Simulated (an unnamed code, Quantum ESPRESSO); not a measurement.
# Quantum ESPRESSO and the unnamed code on the carriers of KScS2 (invented, CuAu-ordered zincblende type)

How far can the band-edge numbers of KScS2 (invented, CuAu-ordered zincblende type) be trusted? Compute them twice, with different programs.

Main program and level: Quantum ESPRESSO 7.5 and the unnamed code; DFT PBE, scalar-relativistic, plane waves, GBRV ultrasoft pseudopotentials, in the first sound run; inputs show where later runs differ.

## (1) Starting point

Symmetry: P-4m2, No. 115, tetragonal system. Conventional cell: a = 4.134 Å, b = 4.134 Å, c = 7.229 Å, α = 90.00°, β = 90.00°, γ = 90.00°. Nearest to K lie 4 S at 3.07 Å. Nearest to Sc lie 4 S at 2.47 Å. S has 2 Sc at 2.47 Å and 2 K at 3.07 Å nearest. Farther neighbours and most contacts between anions are not listed.

Structure file:

```cif
data_structure
_symmetry_space_group_name_H-M 'P-4m2'
_symmetry_Int_Tables_number 115
_cell_length_a 4.1337
_cell_length_b 4.1337
_cell_length_c 7.2291
_cell_angle_alpha 90.000
_cell_angle_beta 90.000
_cell_angle_gamma 90.000
_cell_volume 123.53
loop_
_atom_site_label
_atom_site_type_symbol
_atom_site_symmetry_multiplicity
_atom_site_Wyckoff_symbol
_atom_site_fract_x
_atom_site_fract_y
_atom_site_fract_z
_atom_site_occupancy
K1 K 1 a 0.00000 0.00000 0.00000 1
Sc1 Sc 1 c 0.50000 0.50000 0.50000 1
S1 S 2 g 0.00000 0.50000 0.31399 1
```

## (2) Ground state, Quantum ESPRESSO

The self-consistent density of the unstrained cell, on which its band runs build.

File scf.in:

```
 &control
    calculation='scf',
    prefix='x',
    outdir='./tmp',
    pseudo_dir='./pseudo',
    tprnfor=.true.,
    tstress=.true.,
 /
 &system
    ibrav=0,
    nat=4,
    ntyp=3,
    ecutwfc=40.0,
    ecutrho=240.0,
    occupations='fixed',
    nbnd=18,
 /
 &electrons
    conv_thr=1.0d-12,
    mixing_beta=0.7,
    electron_maxstep=100,
 /
ATOMIC_SPECIES
 K      39.0983  K.upf
 Sc     44.9559  Sc.upf
 S      32.0600  S.upf
CELL_PARAMETERS angstrom
     4.133675339    0.000000000    0.000000000
     0.000000000    4.133675339    0.000000000
     0.000000000    0.000000000    7.229080863
ATOMIC_POSITIONS crystal
 K      0.000000000   0.000000000   0.000000000
 Sc     0.500000000   0.500000000   0.500000000
 S      0.000000000   0.500000000   0.313991545
 S      0.500000000   0.000000000   0.686008455
K_POINTS automatic
 6 6 4 0 0 0
```

The run is started by

```bash
> OMP_NUM_THREADS=1 mpirun -n 4 pw.x -nk 4 -in scf.in > scf.out
```

The program printed:

```text
Program PWSCF v.7.5

     This program is part of the open-source Quantum ESPRESSO suite
     for quantum simulation of materials; please cite
         "P. Giannozzi et al., J. Phys.:Condens. Matter 21 395502 (2009);
         "P. Giannozzi et al., J. Phys.:Condens. Matter 29 465901 (2017);
         "P. Giannozzi et al., J. Chem. Phys. 152 154105 (2020);
     in publications or presentations arising from this work. More details at

     Message from routine setup:
     using ibrav=0 with symmetry is DISCOURAGED, use correct ibrav instead

     G-vector sticks info
     --------------------
     sticks:   dense  smooth     PW     G-vecs:    dense   smooth      PW
     Sum        1177     777    241                52347    28527    4767

     Using Slab Decomposition

     bravais-lattice index     =            0
     lattice parameter (alat)  =       7.8115  a.u.
     unit-cell volume          =     833.5898 (a.u.)^3
     number of atoms/cell      =            4
     number of atomic types    =            3
     number of electrons       =        32.00
     number of Kohn-Sham states=           18
     kinetic-energy cutoff     =      40.0000  Ry
     charge density cutoff     =     240.0000  Ry
     scf convergence threshold =      1.0E-12
     mixing beta               =       0.7000
     number of iterations used =            8  plain     mixing
     Exchange-correlation=  SLA  PW   PBX  PBC
                           (   1   4   3   4   0   0   0)

     celldm(1)=   7.811514  celldm(2)=   0.000000  celldm(3)=   0.000000
     celldm(4)=   0.000000  celldm(5)=   0.000000  celldm(6)=   0.000000

     crystal axes: (cart. coord. in units of alat)
               a(1) = (   1.000000   0.000000   0.000000 )
               a(2) = (   0.000000   1.000000   0.000000 )
               a(3) = (   0.000000   0.000000   1.748826 )

     reciprocal axes: (cart. coord. in units 2 pi/alat)
               b(1) = (  1.000000  0.000000  0.000000 )
               b(2) = (  0.000000  1.000000  0.000000 )
               b(3) = (  0.000000  0.000000  0.571812 )

     PseudoPot. # 1 for K  read from file:
     ./pseudo/K.upf
     Pseudo is Ultrasoft + core correction, Zval =  9.0
     Using radial grid of  841 points,  6 beta functions with:
                l(1) =   0
                l(2) =   0
                l(3) =   1
                l(4) =   1
                l(5) =   2
                l(6) =   2
     Q(r) pseudized with  6 coefficients,  rinner =    1.500   1.500   1.500
                                                       1.500   1.500

     PseudoPot. # 2 for Sc read from file:
     ./pseudo/Sc.upf
     Pseudo is Ultrasoft + core correction, Zval = 11.0
     Using radial grid of  849 points,  6 beta functions with:
                l(1) =   0
                l(2) =   0
                l(3) =   1
                l(4) =   1
                l(5) =   2
                l(6) =   2
     Q(r) pseudized with  6 coefficients,  rinner =    1.200   1.200   1.200
                                                       1.200   1.200

     PseudoPot. # 3 for S  read from file:
     ./pseudo/S.upf
     Pseudo is Ultrasoft + core correction, Zval =  6.0
     Using radial grid of  907 points,  6 beta functions with:
                l(1) =   0
                l(2) =   0
                l(3) =   1
                l(4) =   1
                l(5) =   2
                l(6) =   2
     Q(r) pseudized with  8 coefficients,  rinner =    1.300   1.300   1.300
                                                       1.300   1.300

     atomic species   valence    mass     pseudopotential
     K                 9.00    39.09830     K ( 1.00)
     Sc               11.00    44.95590     Sc( 1.00)
     S                 6.00    32.06000     S ( 1.00)

      8 Sym. Ops. (no inversion) found

   Cartesian axes

     site n.     atom                  positions (alat units)
         1        K      tau(   1) = (   0.0000000   0.0000000   0.0000000  )
         2        Sc     tau(   2) = (   0.5000000   0.5000000   0.8744132  )
         3        S      tau(   3) = (   0.0000000   0.5000000   0.5491167  )
         4        S      tau(   4) = (   0.5000000   0.0000000   1.1997097  )

     number of k points=    30
                       cart. coord. in units 2pi/alat
        k(    1) = (   0.0000000   0.0000000   0.0000000), wk =   0.0138889
        k(    2) = (   0.0000000   0.0000000   0.1429530), wk =   0.0277778
        k(    3) = (   0.0000000   0.0000000  -0.2859060), wk =   0.0138889
        k(    4) = (   0.0000000   0.1666667   0.0000000), wk =   0.0555556
        k(    5) = (   0.0000000   0.1666667   0.1429530), wk =   0.1111111
        k(    6) = (   0.0000000   0.1666667  -0.2859060), wk =   0.0555556
        k(    7) = (   0.0000000   0.3333333   0.0000000), wk =   0.0555556
        k(    8) = (   0.0000000   0.3333333   0.1429530), wk =   0.1111111
        k(    9) = (   0.0000000   0.3333333  -0.2859060), wk =   0.0555556
        k(   10) = (   0.0000000  -0.5000000   0.0000000), wk =   0.0277778
        k(   11) = (   0.0000000  -0.5000000   0.1429530), wk =   0.0555556
        k(   12) = (   0.0000000  -0.5000000  -0.2859060), wk =   0.0277778
        k(   13) = (   0.1666667   0.1666667   0.0000000), wk =   0.0555556
        k(   14) = (   0.1666667   0.1666667   0.1429530), wk =   0.1111111
        k(   15) = (   0.1666667   0.1666667  -0.2859060), wk =   0.0555556
        k(   16) = (   0.1666667   0.3333333   0.0000000), wk =   0.1111111
[...]
k(   23) = (   0.3333333   0.3333333   0.1429530), wk =   0.1111111
        k(   24) = (   0.3333333   0.3333333  -0.2859060), wk =   0.0555556
        k(   25) = (   0.3333333  -0.5000000   0.0000000), wk =   0.0555556
        k(   26) = (   0.3333333  -0.5000000   0.1429530), wk =   0.1111111
        k(   27) = (   0.3333333  -0.5000000  -0.2859060), wk =   0.0555556
        k(   28) = (  -0.5000000  -0.5000000   0.0000000), wk =   0.0138889
        k(   29) = (  -0.5000000  -0.5000000   0.1429530), wk =   0.0277778
        k(   30) = (  -0.5000000  -0.5000000  -0.2859060), wk =   0.0138889

     Dense  grid:    52347 G-vectors     FFT dimensions: (  40,  40,  72)

     Smooth grid:    28527 G-vectors     FFT dimensions: (  32,  32,  60)

     Check: negative core charge=   -0.000002

     Initial potential from superposition of free atoms

     starting charge      31.4941, renormalised to      32.0000
     Starting wfcs are   29 randomized atomic wfcs

     per-process dynamical memory:    47.4 Mb

     Self-consistent Calculation

     iteration #  1     ecut=    40.00 Ry     beta= 0.70
[...]
iteration # 12     ecut=    40.00 Ry     beta= 0.70
     Davidson diagonalization with overlap
     ethr =  3.73E-08,  avg # of iterations =  4.4

     total energy              =    -199.96595882 Ry
     estimated scf accuracy    <       0.00000265 Ry

     iteration # 13     ecut=    40.00 Ry     beta= 0.70
     Davidson diagonalization with overlap
     ethr =  8.28E-09,  avg # of iterations =  5.1

     total energy              =    -199.96596022 Ry
     estimated scf accuracy    <       0.00000064 Ry

     iteration # 14     ecut=    40.00 Ry     beta= 0.70
     Davidson diagonalization with overlap
     ethr =  2.01E-09,  avg # of iterations =  2.0

     total energy              =    -199.96596020 Ry
     estimated scf accuracy    <       0.00000022 Ry

     iteration # 15     ecut=    40.00 Ry     beta= 0.70
     Davidson diagonalization with overlap
     ethr =  6.92E-10,  avg # of iterations =  4.8

     total energy              =    -199.96596025 Ry
     estimated scf accuracy    <          3.8E-09 Ry

     iteration # 16     ecut=    40.00 Ry     beta= 0.70
     Davidson diagonalization with overlap
     ethr =  1.17E-11,  avg # of iterations = 10.5

     total energy              =    -199.96596027 Ry
     estimated scf accuracy    <          5.4E-10 Ry

     iteration # 17     ecut=    40.00 Ry     beta= 0.70
     Davidson diagonalization with overlap
     ethr =  1.68E-12,  avg # of iterations =  5.7

     total energy              =    -199.96596027 Ry
     estimated scf accuracy    <          1.9E-09 Ry

     iteration # 18     ecut=    40.00 Ry     beta= 0.70
     Davidson diagonalization with overlap
     ethr =  1.68E-12,  avg # of iterations =  5.7

     total energy              =    -199.96596027 Ry
     estimated scf accuracy    <          3.0E-12 Ry

     iteration # 19     ecut=    40.00 Ry     beta= 0.70
     Davidson diagonalization with overlap
     ethr =  1.00E-13,  avg # of iterations =  5.6

     End of self-consistent calculation

          k = 0.0000 0.0000 0.0000 (  3579 PWs)   bands (ev):

   -45.6232 -26.0678 -24.3217 -24.2069 -24.2069  -9.6379  -9.5695  -9.5695
    -7.9347  -7.3150   0.8916   1.5410   1.5410   1.6503   2.8471   2.8471
     6.0820   6.2364

          k = 0.0000 0.0000 0.1430 (  3532 PWs)   bands (ev):

   -45.6232 -26.0678 -24.3216 -24.2068 -24.2068  -9.6499  -9.5690  -9.5690
    -7.8502  -7.3899   0.9800   1.5133   1.5447   1.5447   2.8378   2.8378
     6.0022   6.3795

          k = 0.0000 0.0000-0.2859 (  3556 PWs)   bands (ev):

   -45.6232 -26.0678 -24.3216 -24.2068 -24.2068  -9.6628  -9.5691  -9.5691
    -7.7181  -7.5130   1.1808   1.2661   1.5484   1.5484   2.8285   2.8285
     5.9599   6.5151

          k = 0.0000 0.1667 0.0000 (  3544 PWs)   bands (ev):

   -45.6230 -26.0658 -24.3206 -24.2143 -24.2064  -9.6439  -9.5934  -9.5660
    -7.8546  -7.3202   1.0012   1.3463   1.5684   1.6945   2.5147   2.8239
     6.0410   6.2903

          k = 0.0000 0.1667 0.1430 (  3551 PWs)   bands (ev):

   -45.6230 -26.0658 -24.3206 -24.2144 -24.2064  -9.6507  -9.5957  -9.5663
    -7.7834  -7.3844   1.0554   1.3402   1.5709   1.5892   2.5520   2.8159
     6.0010   6.2941

          k = 0.0000 0.1667-0.2859 (  3550 PWs)   bands (ev):

   -45.6230 -26.0658 -24.3206 -24.2144 -24.2064  -9.6579  -9.5974  -9.5662
    -7.6730  -7.4881   1.1406   1.3169   1.4772   1.5734   2.5822   2.8079
     5.9729   6.2980

          k = 0.0000 0.3333 0.0000 (  3556 PWs)   bands (ev):

   -45.6224 -26.0618 -24.3183 -24.2296 -24.2057  -9.7176  -9.5765  -9.5603
    -7.6693  -7.3561   0.8685   1.3919   1.6114   1.6245   2.1546   2.7767
     5.9018   6.4643

          k = 0.0000 0.3333 0.1430 (  3562 PWs)   bands (ev):

   -45.6224 -26.0618 -24.3183 -24.2296 -24.2057  -9.7174  -9.5796  -9.5603
    -7.6321  -7.3911   0.8693   1.3650   1.5402   1.6245   2.2785   2.7708
     5.9146   6.4793

          k = 0.0000 0.3333-0.2859 (  3560 PWs)   bands (ev):

[...]
5.9257   6.4946

          k = 0.0000-0.5000 0.0000 (  3572 PWs)   bands (ev):

[...]
5.9657   6.6193

          k = 0.0000-0.5000 0.1430 (  3562 PWs)   bands (ev):

[...]
5.9851   6.6721

          k = 0.0000-0.5000-0.2859 (  3572 PWs)   bands (ev):

[...]
6.0044   6.6652

          k = 0.1667 0.1667 0.0000 (  3551 PWs)   bands (ev):

[...]
5.9794   6.3244

          k = 0.1667 0.1667 0.1430 (  3549 PWs)   bands (ev):

[...]
k = 0.1667 0.1667-0.2859 (  3562 PWs)   bands (ev):

[...]
k = 0.1667 0.3333 0.0000 (  3561 PWs)   bands (ev):

[...]
k = 0.1667 0.3333 0.1430 (  3557 PWs)   bands (ev):

[...]
k = 0.1667 0.3333-0.2859 (  3556 PWs)   bands (ev):

[...]
k = 0.1667-0.5000 0.0000 (  3564 PWs)   bands (ev):

[...]
k = 0.1667-0.5000 0.1430 (  3570 PWs)   bands (ev):

[...]
k = 0.1667-0.5000-0.2859 (  3576 PWs)   bands (ev):

[...]
k = 0.3333 0.3333 0.0000 (  3571 PWs)   bands (ev):

[...]
k = 0.3333 0.3333 0.1430 (  3565 PWs)   bands (ev):

[...]
5.6519   5.8603

          k = 0.3333 0.3333-0.2859 (  3570 PWs)   bands (ev):

[...]
5.6818   5.8445

          k = 0.3333-0.5000 0.0000 (  3578 PWs)   bands (ev):

[...]
5.6418   5.6740

          k = 0.3333-0.5000 0.1430 (  3572 PWs)   bands (ev):

[...]
5.6388   5.6864

          k = 0.3333-0.5000-0.2859 (  3556 PWs)   bands (ev):

   -45.6214 -26.0541 -24.3137 -24.2359 -24.2278  -9.7399  -9.6951  -9.5028
    -7.3840  -7.3570   0.7546   1.3144   1.4233   2.0062   2.1280   2.5028
     5.6363   5.6964

          k =-0.5000-0.5000 0.0000 (  3568 PWs)   bands (ev):

   -45.6211 -26.0521 -24.3125 -24.2354 -24.2354  -9.7345  -9.7345  -9.4873
    -7.3346  -7.3346   0.6347   1.0625   1.5074   2.1975   2.1975   2.6994
     5.4927   5.4927

          k =-0.5000-0.5000 0.1430 (  3556 PWs)   bands (ev):

   -45.6211 -26.0521 -24.3125 -24.2354 -24.2354  -9.7343  -9.7343  -9.4875
    -7.3349  -7.3349   0.6726   1.1426   1.4586   2.2027   2.2027   2.5530
     5.4866   5.4866

          k =-0.5000-0.5000-0.2859 (  3536 PWs)   bands (ev):

   -45.6211 -26.0521 -24.3125 -24.2354 -24.2354  -9.7341  -9.7341  -9.4872
    -7.3353  -7.3353   0.7157   1.2394   1.4046   2.2080   2.2080   2.3936
     5.4805   5.4805

     highest occupied, lowest unoccupied level (ev):     2.8471    5.4805

!    total energy              =    -199.96596027 Ry
     estimated scf accuracy    <          3.7E-13 Ry

     The total energy is the sum of the following terms:
     one-electron contribution =     -99.46829926 Ry
     hartree contribution      =      56.62459024 Ry
     xc contribution           =     -39.38817507 Ry
     ewald contribution        =    -117.73407619 Ry

     convergence has been achieved in  19 iterations

     Forces acting on atoms (cartesian axes, Ry/au):

     atom    1 type  1   force =     0.00000000    0.00000000    0.00000000
     atom    2 type  2   force =     0.00000000    0.00000000    0.00000000
     atom    3 type  3   force =     0.00000000    0.00000000   -0.00003016
     atom    4 type  3   force =     0.00000000    0.00000000    0.00003016

     Total force =     0.000043     Total SCF correction =     0.000001

     Computing stress (Cartesian axis) and pressure

          total   stress  (Ry/bohr**3)                   (kbar)     P=       -1.28
  -0.00001808   0.00000000   0.00000000           -2.66        0.00        0.00
   0.00000000  -0.00001808   0.00000000            0.00       -2.66        0.00
   0.00000000   0.00000000   0.00001015            0.00        0.00        1.49

     Writing all to output data dir ./tmp/x.save/ :
     XML data file, charge density, pseudopotentials, collected wavefunctions

   JOB DONE.
```

The job ended after 22 s (4 MPI ranks of Arm Neoverse V2, shared host; peak memory 0.12 GiB).

Numbers from this step:

```yaml
free_energy: -2720.6755 eV
energy_per_atom: -680.1689 eV
volume_per_atom: 30.88 Å³
pressure: -0.1277 GPa
gap_on_the_ground_state_mesh: 2.633 eV
```

At this level the gap is 2.63 eV on the k-mesh of the self-consistent run, which can miss the band edges.

(Part 1 of 5 ends here.)

[Launcher and loader lines and one remark on files are left out of these logs.]

[Logs are printed without paths, hosts, clocks, repeated set-up lines and the standing remarks that a program may print on its own settings, such as how far it seeks lower states.]

[Hosts, paths, dates, database ids (printed as entryN), source tags and the programs' standing remarks are cut or masked in the printed files.]
